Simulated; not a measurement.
## Sn2SeO (built on the sites of a database entry of SnO): phonon inputs changed

Which inputs matter for the phonons of Sn2SeO (built on the sites of a database entry of SnO), and which break the run?

Main program and level: unnamed code; DFT PBEsol, scalar-relativistic, plane waves, PseudoDojo norm-conserving pseudopotentials.

The structure was built from a prototype and need not be the compound's stable phase.

### Step 1. Set-up

The structure is tetragonal, space group P-4m2 (No. 115). The conventional cell has a = 4.437 Å, b = 4.437 Å, c = 4.571 Å, α = 90.00°, β = 90.00°, γ = 90.00°. Nearest to Sn lie 2 Se at 2.59 Å and 2 O at 2.59 Å. Nearest to Se lie 4 Sn at 2.59 Å. O has 4 Sn at 2.59 Å nearest. Farther neighbours and most contacts between anions are not listed.

### Step 2. Modes at Γ

The cell comes from relaxations at this level that are not shown. The zone centre is the only wavevector solved here; it holds the modes that light can see, as far as symmetry allows. No field response is asked, since the mesh shows no gap.

Contents of input.yaml:

```yaml
crystal:
  lattice:
    - [4.4371263411, 0.0, 0.0]
    - [0.0, 4.4371263411, 0.0]
    - [0.0, 0.0, 4.5707359328]
  atoms:
    - { symbol: Sn, position: [0.5, 0.0, 0.2931417127] }
    - { symbol: Sn, position: [0.0, 0.5, 0.7068582873] }
    - { symbol: Se, position: [0.0, 0.0, 0.0] }
    - { symbol: O, position: [0.5, 0.5, 0.0] }
kpoints:
  mp_grid: { grid: [12, 12, 12] }
hamiltonian:
  xc: pbesol
  pseudopotentials: { kind: nc, accuracy: standard }
scf:
  occupations: { method: methfessel_paxton, width: 0.2 }
output:
  eigenvalues: true
phonons:
  method: dfpt
```

The run is started by

```sh
$ dft run input.yaml --threads 8 --pin off --max-ram 14336MiB --backend cpu --events-out ev --progress --plain --runs-dir out
```

Numbers of over 12 decimals in the logs are rounded to 6 here.

The log of the run:

```text
zone centre: on kpoints.mp_grid the ground state, and the responses unless they are solved on pairs of k-points, stand on 343 of the mesh's 1728 k-points, reduced under 4 symmetry operations, with k and −k counted as one. Each operation leaves every solved displacement unchanged or reverses it
Engine: dft, aarch64-unknown-linux-gnu
Pseudopotentials: kind: nc
Pseudopotential: Sn, nc, valence charge 14, recommended cutoff 979.609905 eV (normal), Sn.nc.paw (PseudoDojo's, or run here from an input of PseudoDojo's; its table is named by hamiltonian.pseudopotentials.accuracy)
Pseudopotential: Se, nc, valence charge 16, recommended cutoff 1170.089609 eV (normal), Se.nc.paw (PseudoDojo's, or run here from an input of PseudoDojo's; its table is named by hamiltonian.pseudopotentials.accuracy)
Pseudopotential: O, nc, valence charge 6, recommended cutoff 1142.878222 eV (normal), O.nc.paw (PseudoDojo's, or run here from an input of PseudoDojo's; its table is named by hamiltonian.pseudopotentials.accuracy)
Functional definition: PBEsol
  exchange = pbesol_x
  correlation = pbesol_c
Crystal: 4 atoms, lattice volume = 89.989 Å³
Basis set: ecut = 1170.089609 eV, 8201 PW (Γ), exchange–correlation on 100×100×108 points (8 copies of the dense FFT grid, shifted against one another)
Bands: 30, of which v1, the nominal top of the filled ones, is band 25 counted from 1 (24 counted from 0)
Symmetry: 8 space group operations
k-points: 343 of 1728 (irreducible under 4 space group operations, time reversal used)
Non-local potential: Sn, projectors of the file, l = 0: 2, l = 1: 2, l = 2: 2, l = 3: 2
Non-local potential: Se, projectors of the file, l = 0: 2, l = 1: 2, l = 2: 2
Non-local potential: O, projectors of the file, l = 0: 2, l = 1: 2, l = 2: 1
Initial density: superposition of atomic densities (chi_scale 0.1, normalization cell, long waves kept (reshape's long-wave potential 0.01 eV rms))
Initial wavefunctions: pseudopotential atomic-orbital guess
Functional: x = pbesol(κ = 0.804, μ = 0.123457), c = pbesol(β = 0.046)
SCF iter   1: F=—  HF=-8024.973497 eV  |F-HF|=—  |Δ(HF+E_count)|=         —  Δρ=6.84e-2  dr2=4.64e0  ethr=3.10e-3  ⟨swp⟩=6.2  Hψ=42768  notcnv=0
preconditioner: auto → Kerker (q_TF=auto, 2.474 Å⁻¹)  [metal: Δε(μ)=0.007 eV  Ē_g=17.271 eV  σ=0.200 eV  W_gap=0.03  n_scr=26 (ndim 8)  ℏωp=24.8 eV  f_vac=0.000  D(μ)=0.58/eV (n_scr^D=0)]
SCF iter   2: F=—  HF=-8024.365921 eV  |F-HF|=—  |Δ(HF+E_count)|=   6.08e-1  S|Δr|=    0.00e0  Δρ=3.50e-2  dr2=1.11e0  ethr=3.10e-3  ⟨swp⟩=3.0  Hψ=18891  notcnv=0  defer=253
SCF iter   3: F=—  HF=-8024.175249 eV  |F-HF|=—  |Δ(HF+E_count)|=   1.91e-1  S|Δr|=    0.00e0  Δρ=1.37e-2  dr2=2.00e-1  ethr=2.23e-3  ⟨swp⟩=2.0  Hψ=15070  notcnv=0  defer=258
SCF iter   4: F=—  HF=-8024.126937 eV  |F-HF|=—  |Δ(HF+E_count)|=   4.83e-2  S|Δr|=    0.00e0  Δρ=3.95e-3  dr2=2.16e-2  ethr=4.01e-4  ⟨swp⟩=2.7  Hψ=19521  notcnv=0  defer=258
SCF iter   5: F=—  HF=-8024.124029 eV  |F-HF|=—  |Δ(HF+E_count)|=   2.91e-3  S|Δr|=    0.00e0  Δρ=1.04e-3  dr2=1.70e-3  ethr=4.32e-5  ⟨swp⟩=2.6  Hψ=16470  notcnv=0  defer=258
SCF iter   6: F=—  HF=-8024.123961 eV  |F-HF|=—  |Δ(HF+E_count)|=   6.74e-5  S|Δr|=    0.00e0  Δρ=3.54e-4  dr2=1.92e-4  ethr=3.41e-6  ⟨swp⟩=2.6  Hψ=16200  notcnv=0  defer=258
SCF iter   7: F=—  HF=-8024.123995 eV  |F-HF|=—  |Δ(HF+E_count)|=   3.39e-5  S|Δr|=    0.00e0  Δρ=1.47e-4  dr2=3.43e-5  ethr=3.85e-7  ⟨swp⟩=2.6  Hψ=16825  notcnv=0  defer=258
SCF iter   8: F=—  HF=-8024.123981 eV  |F-HF|=—  |Δ(HF+E_count)|=   1.46e-5  S|Δr|=    0.00e0  Δρ=3.93e-5  dr2=1.93e-6  ethr=6.87e-8  ⟨swp⟩=3.0  Hψ=17337  notcnv=0  defer=258
SCF iter   9: F=—  HF=-8024.123795 eV  |F-HF|=—  |Δ(HF+E_count)|=   1.86e-4  S|Δr|=    0.00e0  Δρ=1.08e-5  dr2=1.54e-7  ethr=3.85e-9  ⟨swp⟩=2.1  Hψ=16265  notcnv=0  defer=273
SCF iter  10: F=—  HF=-8024.123795 eV  |F-HF|=—  |Δ(HF+E_count)|=   4.05e-8  S|Δr|=    0.00e0  Δρ=2.47e-6  dr2=6.77e-9  ethr=3.07e-10  ⟨swp⟩=2.0  Hψ=12727  notcnv=0  defer=273
SCF iter  11: F=—  HF=-8024.123795 eV  |F-HF|=—  |Δ(HF+E_count)|=   2.82e-9  S|Δr|=    0.00e0  Δρ=6.05e-7  dr2=4.39e-10  ethr=1.35e-11  ⟨swp⟩=2.0  Hψ=13178  notcnv=0  defer=273
SCF iter  12: F=—  HF=-8024.123795 eV  |F-HF|=—  |Δ(HF+E_count)|=  6.91e-11  S|Δr|=    0.00e0  Δρ=2.24e-7  dr2=8.08e-11  ethr=1.00e-12  ⟨swp⟩=2.2  Hψ=13239  notcnv=0  defer=273
SCF iter  13: F=—  HF=-8024.123795 eV  |F-HF|=—  |Δ(HF+E_count)|=  9.09e-13  S|Δr|=    0.00e0  Δρ=1.90e-7  dr2=3.58e-11  ethr=1.00e-12  ⟨swp⟩=1.4  Hψ=10145  notcnv=0  defer=273
SCF iter  14: F=-8024.123795 eV  HF=-8024.123795 eV  |F-HF|=5.46e-12  |Δ(HF+E_count)|=  9.09e-13  S|Δr|=    0.00e0  Δρ=3.68e-8  dr2=1.44e-12  ethr=1.00e-12  ⟨swp⟩=10.9  Hψ=55056  notcnv=0
SCF 1 converged in 14 iterations: F = -8024.123795 eV  dr2 = 1.44e-12
DFPT response loops at Γ: preconditioner auto → Kerker (q_TF=auto, 2.474 Å⁻¹) (partly filled bands, converged f_vac=0.000); β = 1.00, the filter's whole step (`scf.mixing.beta` (0.50) is not read by the response loops under this deck's `scf.mixing.preconditioner`; to damp them name `kerker` or `kerker_dos`, under which they read `scf.mixing.beta`, and type it under 1.00, their step now; both keys bind the ground state too); Broyden in place of MSR1
SCF converged after 14 iterations
Stability not checked: this state was not tested for a lower state beside it, because cold or Methfessel-Paxton smearing, or corrected tetrahedra, fill the levels in a way that the test cannot read (fill_not_monotonic; see scf.lower_state_search)
Free energy (F): -8024.123795 eV
Harris-Foulkes:  -8024.123795 eV  (|F-HF|=5.46e-12)
Internal energy: -8024.125102 eV  (E = F + TS)
E sigma→0 (E₀):  -8024.124122 eV
Entropy (-TS):   0.001307 eV (0.327 meV/atom)
Fermi energy:    8.963625 eV
--- Per-component energies (eV) ---
  E_band       = -568.297644
  E_kinetic    = 4979.998105
  E_local      = -4979.835649  (includes V_loc(G=0)·N_el)
  E_nonlocal   = -3622.260861
  E_hartree    = 2160.446629
  E_xc         = -1951.867747
  E_vxc        = -1267.092490  (∫ρ·V_xc dr)
  E_ewald      = -4610.605578
  E_smearing   = 0.001307  (= −TS)
  E_closure    = -0.000000  (closes the sum)
  Σ components = -8024.123795   (vs F -8024.123795, Δ=0.00e0)
--- Band table (eV; the first three rows and the last of 343) ---
  k-point 0: bands = [... 21 lower, 7.5481, 7.6499, 7.6499, 7.9562, 10.6728, 12.6659, 12.6659, 12.8289, ... 1 higher]
  k-point 1: bands = [... 21 lower, 7.5192, 7.6479, 7.6479, 8.0103, 10.6123, 12.2319, 12.2319, 12.6689, ... 1 higher]
  k-point 2: bands = [... 21 lower, 7.4426, 7.6406, 7.6406, 8.1685, 10.3944, 11.5771, 11.5771, 12.3292, ... 1 higher]
  k-point 342: bands = [... 21 lower, 5.8719, 5.8719, 8.4681, 8.4681, 11.2190, 12.2242, 13.9896, 15.1322, ... 1 higher]
--- Phonons (Γ-DFPT): 7 representative perturbations + reference, on 343 of 1728 k-points (Σ response iterations 29) ---
  k mesh reduced under 4 symmetry operations, with k and −k counted as one. Each operation leaves every solved displacement unchanged or reverses it
  ASR residual: 7.009e-5 → 0.000e0 eV/Å²; symmetrization residual: 2.798e-5 eV/Å²
  ASR residual per site (eV/Å²): 3.91e-5 3.91e-5 6.28e-5 7.01e-5
  Γ frequencies (cm⁻¹): -150.11 -150.11 0.00 0.00 0.00 136.74 140.38 140.38 164.66 202.01 224.83 224.83
  non-analytic LO–TO correction: not included (Born effective charges unavailable; polar crystals: no LO–TO splitting at Γ)
```

Run time: 6.5 min. Hardware: 8 threads of Arm Neoverse V2, shared host; peak memory 9.7 GiB.

Numbers from this step:

```yaml
volume_per_atom: 22.50 Å³
gap_on_the_k_mesh: 0 eV
sum_rule_residual_before_enforcement: 7.01e-5 eV/Å²
point_group: -42m
highest_optical_mode_at_the_zone_centre_no_lo_to_term: 224.8 cm⁻¹
lowest_optical_zone_centre_mode: -150.1 cm⁻¹
```

Patterns of degenerate modes are one choice out of their space. Modes at Γ, with each element's share of the kinetic energy (negative means imaginary):

```
mode  frequency (cm⁻¹)  symmetry  Sn %  Se %  O %
   1            -150.1         E    56     9   35
   2            -150.1         E    56     9   35
   3               0.0  acoustic    71    24    5
   4               0.0  acoustic    71    24    5
   5               0.0  acoustic    71    24    5
   6             136.7        A1   100     0    0
   7             140.4         E    33     7   59
   8             140.4         E    33     7   59
   9             164.7        B2     6     0   94
  10             202.0        B2    23    76    1
  11             224.8         E    39    60    1
  12             224.8         E    39    60    1
```

Displacements in mode 1 (-150.1 cm⁻¹), the largest set to 1:
```
Sn1  0.00  0.44  0.00
Sn2  0.00 -0.15  0.00
Se3  0.00 -0.23  0.00
O4   0.00 -1.00  0.00
```

Displacements in mode 12 (224.8 cm⁻¹), the largest set to 1:
```
Sn1  0.00  0.03  0.00
Sn2  0.00 -0.66  0.00
Se3  0.00  1.00  0.00
O4   0.00 -0.28  0.00
```

Before it was imposed, the acoustic sum rule was missed by 7.0e-5 eV/Å². Small misses are needed for a sound result but don't prove that mesh and cutoff are converged. The lowest optical mode is imaginary, 150.1i cm⁻¹, so the energy falls along it.

### Step 3. Test: finite displacements in a 5×5×5 supercell

The change under test: finite displacements in a 5×5×5 supercell. Against the base run the input also has a cap on SCF iterations.

input.yaml, the sections that differ from step 2:

```yaml
scf:
  occupations: { method: methfessel_paxton, width: 0.2 }
  max_iter: 50
phonons:
  method: fd
  supercell: [5, 5, 5]
  temperatures: { t_max: 1000, t_step: 50 }
  qpath:
    path:
      - [[0.0, 0.0, 0.0], [0.0, 0.5, 0.0], [0.5, 0.5, 0.0], [0.0, 0.0, 0.0], [0.0, 0.0, 0.5], [0.0, 0.5, 0.5], [0.5, 0.5, 0.5], [0.0, 0.0, 0.5]]
      - [[0.0, 0.5, 0.0], [0.0, 0.5, 0.5]]
      - [[0.5, 0.5, 0.0], [0.5, 0.5, 0.5]]
    npoints: 10
# crystal, kpoints, hamiltonian, output: as in step 2
```

The log of the run:

```text
Error: 3 input errors — fix all and re-run
  1. invalid value for `phonons.supercell`: axis 0: the count 5 must divide kpoints.mp_grid.grid dimension 12 — the displaced supercells solve the k-mesh folded onto them, whose points must be the deck's own; the next dimension that the batch's repeats divide is 15
  2. invalid value for `phonons.supercell`: axis 1: the count 5 must divide kpoints.mp_grid.grid dimension 12 — the displaced supercells solve the k-mesh folded onto them, whose points must be the deck's own; the next dimension that the batch's repeats divide is 15
  3. invalid value for `phonons.supercell`: axis 2: the count 5 must divide kpoints.mp_grid.grid dimension 12 — the displaced supercells solve the k-mesh folded onto them, whose points must be the deck's own; the next dimension that the batch's repeats divide is 15
```

Run time: 0.02 s. Hardware: 8 threads; peak memory 0.031 GiB.

The input was rejected at the start.

The program's message: “Error: 3 input errors — fix all and re-run
  1. invalid value for `phonons.supercell`: axis 0: the count 5 must divide kpoints.mp_grid.grid dimension 12 — the displaced supercells solve the k-mesh fol …”

The fault put into the input: a supercell that doesn't divide the k mesh.

### Step 4. Test: a typed displacement of 0.03 Å

The change under test: a typed displacement of 0.03 Å. A short step drowns in force noise and a long one picks up anharmonic terms. Against the base run the input also has finite displacements, to which this key belongs, in place of linear response, in the unit cell.

input.yaml, the sections that differ from step 3:

```yaml
scf:
  occupations: { method: methfessel_paxton, width: 0.2 }
phonons:
  method: fd
  supercell: [1, 1, 1]
  amplitude: 0.03
# crystal, kpoints, hamiltonian, output: as in step 3
```

The log of the run:

```text
[... 8 set-up lines as in the run before ...]
Crystal: 4 atoms, lattice volume = 89.989 Å³
Basis set: ecut = 1170.089609 eV, 8201 PW (Γ), exchange–correlation on 100×100×108 points (8 copies of the dense FFT grid, shifted against one another)
Bands: 30, of which v1, the nominal top of the filled ones, is band 25 counted from 1 (24 counted from 0)
[... 1 set-up line as in the run before ...]
k-points: 196 of 1728 (time reversal used)
[... 6 set-up lines as in the run before ...]
SCF iter   1: F=—  HF=-8024.973567 eV  |F-HF|=—  |Δ(HF+E_count)|=         —  Δρ=6.85e-2  dr2=4.64e0  ethr=3.10e-3  ⟨swp⟩=6.3  Hψ=24454  notcnv=0
preconditioner: auto → Kerker (q_TF=auto, 2.474 Å⁻¹)  [metal: Δε(μ)=0.007 eV  Ē_g=17.271 eV  σ=0.200 eV  W_gap=0.03  n_scr=26 (ndim 8)  ℏωp=24.8 eV  f_vac=0.000  D(μ)=0.58/eV (n_scr^D=0)]
SCF iter   2: F=—  HF=-8024.365944 eV  |F-HF|=—  |Δ(HF+E_count)|=   6.08e-1  S|Δr|=    0.00e0  Δρ=3.50e-2  dr2=1.11e0  ethr=3.10e-3  ⟨swp⟩=3.0  Hψ=10794  notcnv=0  defer=140
SCF iter   3: F=—  HF=-8024.175278 eV  |F-HF|=—  |Δ(HF+E_count)|=   1.91e-1  S|Δr|=    0.00e0  Δρ=1.37e-2  dr2=2.00e-1  ethr=2.23e-3  ⟨swp⟩=2.0  Hψ=8620  notcnv=0  defer=142
SCF iter   4: F=—  HF=-8024.126973 eV  |F-HF|=—  |Δ(HF+E_count)|=   4.83e-2  S|Δr|=    0.00e0  Δρ=3.95e-3  dr2=2.16e-2  ethr=4.00e-4  ⟨swp⟩=2.7  Hψ=11148  notcnv=0  defer=142
SCF iter   5: F=—  HF=-8024.124066 eV  |F-HF|=—  |Δ(HF+E_count)|=   2.91e-3  S|Δr|=    0.00e0  Δρ=1.04e-3  dr2=1.70e-3  ethr=4.32e-5  ⟨swp⟩=2.6  Hψ=9389  notcnv=0  defer=142
SCF iter   6: F=—  HF=-8024.123999 eV  |F-HF|=—  |Δ(HF+E_count)|=   6.67e-5  S|Δr|=    0.00e0  Δρ=3.54e-4  dr2=1.92e-4  ethr=3.40e-6  ⟨swp⟩=2.6  Hψ=9230  notcnv=0  defer=142
SCF iter   7: F=—  HF=-8024.124027 eV  |F-HF|=—  |Δ(HF+E_count)|=   2.83e-5  S|Δr|=    0.00e0  Δρ=1.47e-4  dr2=3.43e-5  ethr=3.85e-7  ⟨swp⟩=2.6  Hψ=9646  notcnv=0  defer=142
SCF iter   8: F=—  HF=-8024.123981 eV  |F-HF|=—  |Δ(HF+E_count)|=   4.61e-5  S|Δr|=    0.00e0  Δρ=3.91e-5  dr2=1.91e-6  ethr=6.87e-8  ⟨swp⟩=3.0  Hψ=9919  notcnv=0  defer=142
SCF iter   9: F=—  HF=-8024.123795 eV  |F-HF|=—  |Δ(HF+E_count)|=   1.86e-4  S|Δr|=    0.00e0  Δρ=1.09e-5  dr2=1.55e-7  ethr=3.82e-9  ⟨swp⟩=2.0  Hψ=9271  notcnv=0  defer=151
SCF iter  10: F=—  HF=-8024.123795 eV  |F-HF|=—  |Δ(HF+E_count)|=   4.00e-8  S|Δr|=    0.00e0  Δρ=2.47e-6  dr2=6.73e-9  ethr=3.10e-10  ⟨swp⟩=2.0  Hψ=7285  notcnv=0  defer=151
[...]
SCF 1 converged in 11 iterations: F = -8024.123795 eV  dr2 = 4.09e-10
Symmetry: 4 space group operations
k-points: 343 of 1728 (time reversal used)
[...]
SCF 2 converged in 10 iterations: F = -8024.119732 eV  dr2 = 7.77e-12
Symmetry: 2 space group operations
k-points: 476 of 1728 (time reversal used)
[...]
SCF 3 converged in 9 iterations: F = -8024.119932 eV  dr2 = 6.52e-11
[...]
SCF 4 converged in 9 iterations: F = -8024.123109 eV  dr2 = 2.39e-11
[...]
SCF 5 converged in 9 iterations: F = -8024.123679 eV  dr2 = 2.59e-11
k-points: 518 of 1728 (time reversal used)
[...]
SCF 6 converged in 9 iterations: F = -8024.125449 eV  dr2 = 6.08e-11
[...]
SCF 7 converged in 9 iterations: F = -8024.120055 eV  dr2 = 9.46e-11
[...]
```

It took 5.4 min on 8 threads; peak memory 4.2 GiB.

The run was cut off at the time limit after its SCF cycle had converged; no result of it is taken.

### Step 5. What came out

* highest optical mode at the zone centre (no LO-TO term), base: 225 cm⁻¹
* lowest optical zone-centre mode, base: -150 cm⁻¹

In words: With finite displacements in a 5×5×5 supercell the run was refused at the start: a supercell that doesn't divide the k mesh. With a typed displacement of 0.03 Å the run was stopped at its time limit after 321 s, which says nothing on the setting. The base run itself has imaginary modes: it ran to its end, but the structure is not a minimum. With no gap, or one that is small against the smearing, the frequencies hang on the k mesh and the smearing, most of all near Kohn anomalies. A semilocal functional can close a gap that the real compound would have, so the metallic treatment may be an artefact of the level. Spin-orbit coupling is left out, which can matter for the heavy elements here. The starting cell was built on a prototype and not taken from a measurement, so the phase need not exist. These are harmonic frequencies at zero temperature: anharmonic shifts, linewidths and thermal expansion are left out.

[Logs are printed without paths, hosts, clocks, repeated set-up lines and the standing remarks that a program may print on its own settings, such as how far it seeks lower states.]

[Hosts, paths, dates, database ids (printed as entryN), source tags and the programs' standing remarks are cut or masked in the printed files.]
